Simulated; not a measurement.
# Simulated STM of W(110)-(rectangular two-atom cell)-Tl surface alloy, part 2 of 3

What would an STM show on W(110)-(rectangular two-atom cell)-Tl surface alloy at several biases?

Plane-wave DFT, r2SCAN, built-in PAW (the session's first sound run).

So far, work function, upper face (eV): step 2 (relaxation) 4.27.

## Step 3: Band densities for the images

This step: plane-wave DFT, r2SCAN, built-in PAW; Tersoff-Hamann images.

In the Tersoff-Hamann model the current follows the density of the states between the Fermi level and the bias, at the tip's place. That density is a faint tail, so the mesh is dense, empty bands are added and converged tightly, and narrow windows give the spectrum.

Contents of input.yaml:

```yaml
crystal:
  lattice:
    - [4.4689148571, 0.0, 0.0]
    - [0.0, 3.16, 0.0]
    - [0.0, 0.0, 24.0033722856]
  atoms:
    - { symbol: W, position: [0.0, 0.0, 0.354116909] }
    - { symbol: W, position: [0.5, 0.5, 0.354116909] }
    - { symbol: W, position: [0.0, 0.5, 0.4472062217] }
    - { symbol: W, position: [0.5, 0.0, 0.4472062217] }
    - { symbol: W, position: [0.0, 0.0, 0.541174157] }
    - { symbol: W, position: [0.5, 0.5, 0.540352799] }
    - { symbol: W, position: [0.0, 0.5, 0.6264420301] }
    - { symbol: Tl, position: [0.5, 0.0, 0.6613289764] }
kpoints:
  mp_grid: { grid: [14, 20, 1] }
hamiltonian:
  xc: r2scan
scf:
  occupations: { method: fermi_dirac, width: 0.05 }
  convergence: { dr2_threshold: 1.0e-09 }
  n_extra_bands: 18
efield:
  axis: 3
  dipole_correction: true
  ramp_position: 0.97
  ramp_width: 0.06
output:
  band_densities:
    - { e_range: [-0.05, 0] }
    - { e_range: [-0.4, 0] }
    - { e_range: [-1.2, 0] }
    - { e_range: [0, 0.05] }
    - { e_range: [0, 0.4] }
    - { e_range: [0, 1.2] }
    - { e_range: [-2.0, -1.8] }
    - { e_range: [-1.8, -1.6] }
    - { e_range: [-1.6, -1.4] }
    - { e_range: [-1.4, -1.2] }
    - { e_range: [-1.2, -1.0] }
    - { e_range: [-1.0, -0.8] }
    - { e_range: [-0.8, -0.6] }
    - { e_range: [-0.6, -0.4] }
    - { e_range: [-0.4, -0.2] }
    - { e_range: [-0.2, 0.0] }
    - { e_range: [0.0, 0.2] }
    - { e_range: [0.2, 0.4] }
    - { e_range: [0.4, 0.6] }
    - { e_range: [0.6, 0.8] }
    - { e_range: [0.8, 1.0] }
    - { e_range: [1.0, 1.2] }
    - { e_range: [1.2, 1.4] }
    - { e_range: [1.4, 1.6] }
    - { e_range: [1.6, 1.8] }
    - { e_range: [1.8, 2.0] }
  band_residual_tolerance: 0.0001
  dos: { projected: true, e_range: [-5, 4] }
  write_potential: true
  write_density: true
  volumetric_format: npy
```

Run with:

```sh
$ dft run input.yaml --threads 4 --pin off --max-ram 6144MiB --backend cpu --events-out ev --progress --plain --runs-dir out
```

Numbers of over 12 decimals in the logs are rounded to 6 here.

The log of the run:

```text
[...]
Crystal: 8 atoms, lattice volume = 338.970 Å³
Basis set: ecut = 500 eV, 8549 PW (Γ), exchange–correlation on 144×96×720 points (64 copies of the dense FFT grid, shifted against one another)
Bands: 74, of which v1, the nominal top of the filled ones, is band 56 counted from 1 (55 counted from 0)
Symmetry: 4 space group operations
[...]
k-points: 88 of 280
[...]
SCF iter   1: F=—  HF=-84233.216372 eV  |F-HF|=—  |Δ(HF+E_count)|=         —  Δρ=9.21e-3  dr2=2.77e0  dr2_τ=3.58e-1  ethr=1.77e-3  p=0.089 e·Å  D=4.74e-2 V/Å  ΔV_dip=-1.14 eV  dr2_dipole=9.93e-1  V_vac-E_F(+/−)=4.18/5.32 eV  ⟨swp⟩=8.4  Hψ=30542  notcnv=0  defer=347
[...]
SCF iter  16: F=-84233.260562 eV  HF=-84233.260562 eV  |F-HF|=1.31e-10  |Δ(HF+E_count)|=  8.73e-11  Δρ=6.74e-8  dr2=6.15e-11  dr2_τ=1.79e-12  ethr=1.00e-12  p=0.058 e·Å  D=3.09e-2 V/Å  ΔV_dip=-0.74 eV  dr2_dipole=3.26e-12  V_vac-E_F(+/−)=4.27/5.01 eV  ⟨swp⟩=4.6  Hψ=9657  notcnv=0
SCF 1 converged in 16 iterations: F = -84233.260562 eV  dr2 = 6.15e-11
[...]
NSCF: frozen V_eff on 3 k-points
[...]
SCF converged after 16 iterations
an eigenvalue changed by more than its tolerance at an iteration that met the thresholds in force, so the SCF went on 2 times, its first undamped step at iteration 12: the last check found none over its tolerance
Free energy (F): -84233.260562 eV
[...]
Internal energy: -84233.202892 eV  (E = F + TS)
E sigma→0 (E₀):  -84233.231727 eV
Entropy (-TS):   -0.057670 eV (-7.209 meV/atom)
Fermi energy:    5.451370 eV
Dipole field:    D = 0.030906 V/Å  (p = 0.057895 e·Å, saw-weighted, corrected)
Work function:   Φ+ = 4.2672 eV   Φ− = 5.0090 eV
[...]
--- Band table (eV; the first three rows and the last of 88) ---
  k-point 0: bands = [... 52 lower, 5.1721, 5.2975, 5.4201, 5.8795, 6.5204, 6.7137, 7.1005, 7.1547, ... 14 higher]
  k-point 1: bands = [... 52 lower, 5.1024, 5.3097, 5.3764, 5.8310, 6.3486, 6.8679, 6.9282, 7.2904, ... 14 higher]
  k-point 2: bands = [... 52 lower, 4.9204, 5.2315, 5.3205, 5.6632, 6.2143, 6.6940, 7.0341, 7.3885, ... 14 higher]
  k-point 87: bands = [... 52 lower, 5.3185, 5.3545, 5.3758, 6.2888, 6.4372, 7.3799, 7.7360, 7.7383, ... 14 higher]
--- Band densities, each state counted as filled ---
  window                                       electrons  max residual (eV)  cut levels
  e_range: [-0.05, 0]                           0.364286             4.3e-6           0
  e_range: [-0.4, 0]                            2.785714             4.4e-6           0
  e_range: [-1.2, 0]                            7.278571             4.4e-6           0
  e_range: [0, 0.05]                            0.400000             4.7e-6           0
  e_range: [0, 0.4]                             2.107143             1.3e-5           0
  e_range: [0, 1.2]                             6.607143             4.5e-5           0
  e_range: [-2, -1.8]                           1.921429             3.2e-6           0
  e_range: [-1.8, -1.6]                         2.078571             3.4e-6           0
  e_range: [-1.6, -1.4]                         1.992857             3.4e-6           0
  e_range: [-1.4, -1.2]                         1.578571             3.3e-6           0
  e_range: [-1.2, -1]                           1.307143             3.4e-6           0
  e_range: [-1, -0.8]                           1.085714             3.3e-6           0
  e_range: [-0.8, -0.6]                         0.964286             3.4e-6           0
  e_range: [-0.6, -0.4]                         1.135714             3.5e-6           0
  e_range: [-0.4, -0.2]                         1.200000             3.5e-6           0
  e_range: [-0.2, 0]                            1.585714             4.4e-6           0
  e_range: [0, 0.2]                             1.200000             1.2e-5           0
  e_range: [0.2, 0.4]                           0.907143             1.3e-5           0
  e_range: [0.4, 0.6]                           0.914286             4.5e-5           0
  e_range: [0.6, 0.8]                           1.407143             4.4e-5           0
  e_range: [0.8, 1]                             1.107143             4.0e-5           0
  e_range: [1, 1.2]                             1.071429             3.7e-5           0
  e_range: [1.2, 1.4]                           0.878571             2.1e-5           0
  e_range: [1.4, 1.6]                           1.292857             2.7e-5           0
  e_range: [1.6, 1.8]                           1.350000             4.1e-5           0
  e_range: [1.8, 2]                             1.707143             2.4e-5           0
```

It took 3.3 min on 4 threads of Arm Neoverse V2, shared host; peak memory 3.4 GiB; 13 min of CPU time.

This step gave:

```yaml
energy_at_zero_smearing: -84233.2317 eV
work_function_upper_face: 4.267 eV
work_function_lower_face: 5.009 eV
dipole_along_the_normal: 0.05789 e·Å
decay_constant_at_minus_0p05_v: 1.162 Å⁻¹
decay_constant_at_minus_0p4_v: 1.154 Å⁻¹
decay_constant_at_minus_1p2_v: 1.185 Å⁻¹
decay_constant_at_plus_0p05_v: 1.087 Å⁻¹
decay_constant_at_plus_0p4_v: 1.112 Å⁻¹
decay_constant_at_plus_1p2_v: 1.118 Å⁻¹
step_between_the_vacuum_levels: -0.7418 eV
```

Tip height over the top atom over a1 and a2. Constant current at the density 1.156e-06 e/Å^3, sample bias +0.05 V.

Ten even steps from '0' (3.964 Å) to '9' (4.019 Å):
```
001234677877643210
001235677877653210
112245678887654221
222345678887654322
333456778887765433
444556788988765544
555567889998876555
666677899999877666
667778899999887776
777788999999988777
777888999999988877
778888999999988887
777888999999988877
777788999999988777
667778899999887776
666677899999877666
555567889998876555
444556788988765544
333456778887765433
222345678887654322
112245678887654221
001235677877653210
001234677877643210
000234577877543200
```
Columns: a1 from 0 to 0.944; rows upwards: a2 from 0 to 0.958.

Tip height over the top atom over a1 and a2. Constant current at the density 9.808e-07 e/Å^3, sample bias -0.05 V.

Values in Å, 12 rows by 16 columns, each cell a mean:
```
4.02 4.02 4.02 4.02 4.01 4.01 4.01 4.01 4.01 4.01 4.01 4.01 4.01 4.02 4.02 4.02
4.02 4.02 4.02 4.01 4.01 4.00 4.00 4.00 3.99 4.00 4.00 4.00 4.01 4.01 4.02 4.02
4.03 4.03 4.02 4.01 4.00 3.99 3.98 3.98 3.98 3.98 3.98 3.99 4.00 4.01 4.02 4.03
4.03 4.03 4.02 4.01 3.99 3.98 3.97 3.96 3.96 3.96 3.97 3.98 4.00 4.01 4.02 4.03
4.03 4.03 4.02 4.01 3.99 3.97 3.95 3.94 3.94 3.94 3.95 3.97 3.99 4.01 4.02 4.03
4.04 4.03 4.02 4.00 3.98 3.96 3.95 3.93 3.93 3.93 3.95 3.97 3.99 4.01 4.02 4.03
4.03 4.03 4.02 4.00 3.99 3.97 3.95 3.94 3.93 3.94 3.95 3.97 3.99 4.01 4.02 4.03
4.03 4.03 4.02 4.01 3.99 3.97 3.96 3.95 3.95 3.95 3.96 3.98 3.99 4.01 4.02 4.03
4.03 4.03 4.02 4.01 4.00 3.99 3.98 3.97 3.97 3.97 3.98 3.99 4.00 4.01 4.02 4.03
4.02 4.02 4.02 4.01 4.00 4.00 3.99 3.99 3.99 3.99 3.99 4.00 4.01 4.01 4.02 4.02
4.02 4.02 4.02 4.01 4.01 4.01 4.00 4.00 4.00 4.00 4.00 4.01 4.01 4.01 4.02 4.02
4.02 4.02 4.02 4.02 4.01 4.01 4.01 4.01 4.01 4.01 4.01 4.01 4.01 4.02 4.02 4.02
```
Columns: a1 from 0 to 0.944; rows upwards: a2 from 0 to 0.958.

Tip height over the top atom over a1 and a2. Constant current at the density 2.724e-04 e/Å^3, sample bias -0.4 V.

Ten even steps from '0' (2.21 Å) to '9' (2.63 Å):
```
666788999999988766
667778899999887776
667778889998887776
667777888888877776
667777777777777776
777766666666666777
777666655555666677
777665544444556677
777665432223456677
777654321112345677
777654320002345677
777654310001345677
777654320002345677
777654321112345677
777665432223456677
777665544444556677
777666655555666677
777766666666666777
667777777777777776
667777888888877776
667778889998887776
667778899999887776
666788999999988766
666788999999988766
```
Columns: a1 from 0 to 0.944; rows upwards: a2 from 0 to 0.958.

Tip height over the top atom over a1 and a2. Constant current at the density 1.902e-05 e/Å^3, sample bias -1.2 V.

Values in Å, 12 rows by 16 columns, each cell a mean:
```
4.03 4.03 4.03 4.02 4.02 4.01 4.01 4.00 4.00 4.01 4.01 4.02 4.02 4.03 4.03 4.03
4.03 4.03 4.02 4.02 4.01 4.01 4.00 3.99 3.99 3.99 4.00 4.01 4.01 4.02 4.03 4.03
4.03 4.02 4.02 4.01 4.00 3.99 3.98 3.98 3.97 3.98 3.98 3.99 4.01 4.01 4.02 4.02
4.02 4.02 4.02 4.01 3.99 3.98 3.97 3.96 3.95 3.96 3.97 3.98 3.99 4.01 4.02 4.02
4.02 4.02 4.01 4.00 3.98 3.97 3.95 3.94 3.93 3.94 3.95 3.97 3.99 4.00 4.01 4.02
4.02 4.02 4.01 4.00 3.98 3.96 3.94 3.93 3.92 3.93 3.94 3.96 3.98 4.00 4.01 4.02
4.02 4.02 4.01 4.00 3.98 3.96 3.95 3.93 3.93 3.93 3.95 3.97 3.98 4.00 4.01 4.02
4.02 4.02 4.01 4.00 3.99 3.97 3.96 3.95 3.94 3.95 3.96 3.97 3.99 4.00 4.01 4.02
4.02 4.02 4.02 4.01 4.00 3.99 3.97 3.97 3.96 3.97 3.98 3.99 4.00 4.01 4.02 4.02
4.03 4.03 4.02 4.02 4.01 4.00 3.99 3.99 3.98 3.99 3.99 4.00 4.01 4.02 4.02 4.03
4.03 4.03 4.03 4.02 4.02 4.01 4.00 4.00 4.00 4.00 4.01 4.01 4.02 4.02 4.03 4.03
4.03 4.03 4.03 4.03 4.02 4.02 4.01 4.01 4.01 4.01 4.01 4.02 4.02 4.03 4.03 4.03
```
Columns: a1 from 0 to 0.944; rows upwards: a2 from 0 to 0.958.

Density over a1 and a2. Constant height 4 Å over the top atom, sample bias +0.05 V.

Ten even steps from '0' (1.07 × 1e-6 e/Å³) to '9' (1.20 × 1e-6 e/Å³):
```
000134577877543100
001234677877643210
111235678887653211
122345678887654322
233456788888765433
344556788988765544
455567889998876555
566677899999877666
667778899999887776
777788999999988777
777888999999988877
778889999999998887
777888999999988877
777788999999988777
667778899999887776
566677899999877666
455567889998876555
344556788988765544
233456788888765433
122345678887654322
111235678887653211
001234677877643210
000134577877543100
000134577877543100
```
Columns: a1 from 0 to 0.944; rows upwards: a2 from 0 to 0.958.

Local density of states 4 A over the top atom against energy, zero at the Fermi level; values in e/(Å³ eV):

| energy (eV) | mean over the cell | over Tl (atom 8) | over W (atom 7) |
| --- | --- | --- | --- |
| -1.90 | 8.4e-6 | 1.1e-5 | 6.5e-6 |
| -1.70 | 1.4e-5 | 1.6e-5 | 1.3e-5 |
| -1.50 | 1.1e-5 | 1.4e-5 | 8.4e-6 |
| -1.30 | 1.8e-5 | 2.3e-5 | 1.3e-5 |
| -1.10 | 1.2e-5 | 1.5e-5 | 9.7e-6 |
| -0.90 | 7.4e-6 | 8.7e-6 | 6.5e-6 |
| -0.70 | 1.8e-5 | 1.5e-5 | 2.0e-5 |
| -0.50 | 1.3e-5 | 1.3e-5 | 1.3e-5 |
| -0.30 | 2.2e-5 | 2.0e-5 | 2.6e-5 |
| -0.10 | 2.3e-5 | 2.5e-5 | 2.4e-5 |
| -0.03 | 2.0e-5 | 2.0e-5 | 2.1e-5 |
| 0.03 | 2.3e-5 | 2.4e-5 | 2.4e-5 |
| 0.10 | 2.8e-5 | 3.0e-5 | 2.9e-5 |
| 0.30 | 3.0e-5 | 3.0e-5 | 3.0e-5 |
| 0.50 | 3.5e-5 | 3.6e-5 | 3.7e-5 |
| 0.70 | 3.8e-5 | 3.5e-5 | 4.2e-5 |
| 0.90 | 2.1e-5 | 1.8e-5 | 2.6e-5 |
| 1.10 | 4.6e-5 | 3.6e-5 | 5.8e-5 |
| 1.30 | 2.8e-5 | 2.1e-5 | 3.7e-5 |
| 1.50 | 3.9e-5 | 3.2e-5 | 4.8e-5 |
| 1.70 | 4.7e-5 | 5.3e-5 | 4.7e-5 |
| 1.90 | 4.2e-5 | 6.1e-5 | 3.2e-5 |

States from 0 to 0.4 eV. The planar mean of the window's density by height over the top atom:

| height over the top atom (Å) | planar mean of the window's density (e/Å³) |
| --- | --- |
| 1.50 | 0.00191 |
| 1.75 | 0.00124 |
| 2.00 | 7.8e-4 |
| 2.25 | 4.8e-4 |
| 2.50 | 2.9e-4 |
| 2.75 | 1.7e-4 |
| 3.00 | 1.0e-4 |
| 3.25 | 6.0e-5 |
| 3.50 | 3.5e-5 |
| 3.75 | 2.0e-5 |
| 4.00 | 1.2e-5 |
| 4.25 | 6.6e-6 |
| 4.50 | 3.8e-6 |
| 4.75 | 2.1e-6 |
| 5.00 | 1.2e-6 |
| 5.25 | 6.9e-7 |
| 5.50 | 3.9e-7 |
| 5.75 | 2.2e-7 |
| 6.00 | 1.2e-7 |
| 6.25 | 7.0e-8 |
| 6.50 | 4.0e-8 |
| 6.75 | 2.3e-8 |

Projected DOS per atom over height of the atomic layer and energy from the Fermi level. Layers: W2 W2 W2 W Tl from below.

Ten even steps from '_' (0.17 states/eV) to '@' (1.87 states/eV), each cell a mean:
```
++****--..
++####--..
******==::
##++++==::
++**====__
======**..
--::..==__
++::::==__
--....==__
--..--%%__
==::--==..
==....==::
**::::++..
@@====@@::
**==++**::
**++####::
**++**++..
**@@##++__
::::----__
..::--::__
======..__
::++--____
```
Columns: height of the atomic layer (Å) from 8.5 to 15.9 (not evenly spaced); rows upwards: energy from the Fermi level (eV) from -4.97 to 3.92.

Band density in the ca plane at fractional y = 0.000, with atoms of W and Tl within 0.2 Å of it.

Values in units of 1e-3 Å⁻³, 7 rows by 16 columns, each cell a mean:
```
4.1 6.0 1.7 1.1 1.6 3.4 1.7 1.3 0.7 0.3 0.1 0.0 0.0 0.0 0.0 0.0
2.3 1.6 0.5 0.9 0.7 2.0 1.3 0.5 0.8 0.6 0.1 0.0 0.0 0.0 0.0 0.0
1.4 1.1 0.9 1.6 0.7 2.4 2.4 0.3 0.8 0.8 0.2 0.0 0.0 0.0 0.0 0.0
1.0 1.0 1.3 1.8 0.9 2.4 3.0 0.3 1.1 0.8 0.2 0.0 0.0 0.0 0.0 0.0
1.7 1.2 0.7 1.2 0.6 2.3 2.1 0.3 0.7 0.7 0.2 0.0 0.0 0.0 0.0 0.0
2.6 2.5 0.7 0.9 0.8 2.1 1.1 0.7 0.8 0.5 0.1 0.0 0.0 0.0 0.0 0.0
5.1 6.7 2.3 1.2 2.0 3.9 2.3 1.6 0.7 0.3 0.1 0.0 0.0 0.0 0.0 0.0
```
Columns run along c (16.0 Å, from fractional 0.31 to 0.98 of the cell), rows up along a (4.5 Å). Atoms in or near the plane, at fractional coordinates: W at (0.35, 0.00), W at (0.45, 0.50), W at (0.54, 0.00), Tl at (0.66, 0.50).

Band density in the ca plane at fractional y = 0.000, with atoms of W and Tl within 0.2 Å of it.

Values in Å⁻³, 7 rows by 16 columns, each cell a mean:
```
0.032 0.052 0.012 0.007 0.010 0.029 0.015 0.013 0.007 0.004 0.001 0.000 0.000 0.000 0.000 0.000
0.024 0.016 0.006 0.012 0.005 0.016 0.013 0.007 0.009 0.006 0.001 0.000 0.000 0.000 0.000 0.000
0.018 0.013 0.011 0.024 0.009 0.013 0.016 0.003 0.009 0.008 0.002 0.000 0.000 0.000 0.000 0.000
0.016 0.012 0.019 0.027 0.016 0.014 0.018 0.003 0.011 0.008 0.002 0.000 0.000 0.000 0.000 0.000
0.020 0.014 0.009 0.021 0.007 0.013 0.015 0.004 0.008 0.008 0.002 0.000 0.000 0.000 0.000 0.000
0.025 0.023 0.006 0.009 0.006 0.020 0.013 0.008 0.009 0.005 0.001 0.000 0.000 0.000 0.000 0.000
0.038 0.057 0.017 0.007 0.012 0.030 0.019 0.015 0.007 0.003 0.001 0.000 0.000 0.000 0.000 0.000
```
Columns run along c (16.0 Å, from fractional 0.31 to 0.98 of the cell), rows up along a (4.5 Å). Atoms in or near the plane, at fractional coordinates: W at (0.35, 0.00), W at (0.45, 0.50), W at (0.54, 0.00), Tl at (0.66, 0.50).

Band density in the ca plane at fractional y = 0.000, with atoms of W and Tl within 0.2 Å of it.

Ten steps, logarithmic in the rise over the least value, from '0' (0.00 Å⁻³) to '9' (0.17 Å⁻³), each cell a mean:
```
78999865455556887666666554321100000000000000
78899754455554677666666665432100000000000000
78876554566544566655566666532100000000000000
78876555677554566654455556542100000000000000
77776667787765566654335765543100000000000000
67776678878875566654226764543100000000000000
77776678888865566654336765543100000000000000
77776666787655566654445655543100000000000000
78876555576544566655556666542100000000000000
78887654455544577655566665432100000000000000
78899864455555787666666654432100000000000000
79999975445557878777666554321100000000000000
```
Columns run along c (16.0 Å, from fractional 0.31 to 0.98 of the cell), rows up along a (4.5 Å). Atoms in or near the plane, at fractional coordinates: W at (0.35, 0.00), W at (0.45, 0.50), W at (0.54, 0.00), Tl at (0.66, 0.50).

By hand: a state at energy E under a flat barrier decays with κ = 0.512 √(barrier in eV) Å⁻¹. For the window at +0.05 V the mean barrier is 4.27 − (+0.03) = 4.24 eV, so κ = 1.06 Å⁻¹ for states at the zone centre; the fit gives 1.09 Å⁻¹. It is larger, as for states with momentum along the surface, which decay faster.

Over the biases and setpoints the corrugation runs from 0.050 to 0.42 Å.

## Step 4: Varying the input

A run with a changed input: it repeats the earlier run that gave the images with kpoints.mp_grid.grid from [14, 20, 1] to [4, 5, 1]; its output block differs too.

input.yaml, the sections that differ from step 3:

```yaml
kpoints:
  mp_grid: { grid: [4, 5, 1] }
output:
  band_densities: [{ e_range: [-0.4, 0] }, { e_range: [0, 0.4] }]
  write_potential: true
  write_density: true
  volumetric_format: npy
# crystal, hamiltonian, scf, efield: as in step 3
```

The log of the run:

```text
[...]
Crystal: 8 atoms, lattice volume = 338.970 Å³
Basis set: ecut = 500 eV, 8549 PW (Γ), exchange–correlation on 144×96×720 points (64 copies of the dense FFT grid, shifted against one another)
Bands: 74, of which v1, the nominal top of the filled ones, is band 56 counted from 1 (55 counted from 0)
Symmetry: 4 space group operations
[...]
k-points: 9 of 20
[...]
SCF iter   1: F=—  HF=-84233.215559 eV  |F-HF|=—  |Δ(HF+E_count)|=         —  Δρ=9.20e-3  dr2=2.12e0  dr2_τ=3.59e-1  ethr=1.77e-3  p=0.089 e·Å  D=4.74e-2 V/Å  ΔV_dip=-1.14 eV  dr2_dipole=6.83e-1  V_vac-E_F(+/−)=4.22/5.36 eV  ⟨swp⟩=8.4  Hψ=3148  notcnv=0  defer=32
[...]
SCF iter  13: F=-84233.258833 eV  HF=-84233.258833 eV  |F-HF|=1.31e-10  |Δ(HF+E_count)|=  5.97e-10  Δρ=1.28e-7  dr2=1.28e-10  dr2_τ=1.54e-11  ethr=1.00e-12  p=0.051 e·Å  D=2.73e-2 V/Å  ΔV_dip=-0.66 eV  dr2_dipole=5.27e-12  V_vac-E_F(+/−)=4.25/4.91 eV  ⟨swp⟩=1.8  Hψ=1602  notcnv=0
SCF 1 converged in 13 iterations: F = -84233.258833 eV  dr2 = 1.28e-10
[...]
SCF converged after 13 iterations
[...]
Free energy (F): -84233.258833 eV
[...]
Internal energy: -84233.212633 eV  (E = F + TS)
E sigma→0 (E₀):  -84233.235733 eV
Entropy (-TS):   -0.046200 eV (-5.775 meV/atom)
Fermi energy:    5.472108 eV
Dipole field:    D = 0.027326 V/Å  (p = 0.051189 e·Å, saw-weighted, corrected)
Work function:   Φ+ = 4.2546 eV   Φ− = 4.9105 eV
[...]
--- Band table (eV; the first three rows and the last of 9) ---
  k-point 0: bands = [... 52 lower, 5.2243, 5.3328, 5.4543, 5.9248, 6.5631, 6.7501, 7.1366, 7.2116, ... 14 higher]
  k-point 1: bands = [... 52 lower, 4.5783, 4.7447, 5.1760, 5.5804, 6.1248, 6.1280, 7.2344, 7.3347, ... 14 higher]
  k-point 2: bands = [... 52 lower, 4.1169, 4.4801, 4.9623, 5.1512, 5.7577, 6.5133, 6.7190, 6.8458, ... 14 higher]
  k-point 8: bands = [... 52 lower, 5.1097, 5.4114, 5.4410, 5.6715, 5.9302, 7.3154, 7.5691, 7.5876, ... 14 higher]
--- Band densities, each state counted as filled ---
  window                                       electrons  max residual (eV)  cut levels
  e_range: [-0.4, 0]                            3.600000             2.9e-6           0
  e_range: [0, 0.4]                             1.500000             7.2e-6           0
```

Wall time 18 s (4 threads); peak memory 1.5 GiB.

| quantity | this run | earlier run | difference |
| --- | --- | --- | --- |
| work function, upper face (eV) | 4.255 | 4.267 | -0.013 |
| work function, lower face (eV) | 4.910 | 5.009 | -0.099 |
| dipole along the normal (e·Å) | 0.05119 | 0.05789 | -0.0067 |
| decay constant at -0.4 V (Å⁻¹) | 1.243 | 1.154 | 0.089 |
| corrugation at -0.4 V, setpoint from 2.5 Å (Å) | 0.5207 | 0.4168 | 0.10 |
| decay constant at +0.4 V (Å⁻¹) | 1.097 | 1.112 | -0.015 |
| corrugation at +0.4 V, setpoint from 2.5 Å (Å) | 0.1767 | 0.2232 | -0.046 |

What moves beyond 0.01 in its unit (for the dipole 0.5 % and 5e-5 e·Å, for corrugations under 0.1 Å a tenth of their size): dipole along the normal (-0.00671 e·Å), corrugation at -0.4 V, setpoint from 2.5 Å (+0.104 Å), work function, lower face (-0.0986 eV), decay constant at -0.4 V (+0.0888 Å⁻¹) and corrugation at +0.4 V, setpoint from 2.5 Å (-0.0464 Å), among others.

The change shows in the results, which are not taken further.

(Part 2 of 3 ends here.)

[Logs are printed without paths, hosts, clocks, repeated set-up lines and the standing remarks that a program may print on its own settings, such as how far it seeks lower states.]

[Hosts, paths, dates, database ids (printed as entryN), source tags and the programs' standing remarks are cut or masked in the printed files.]
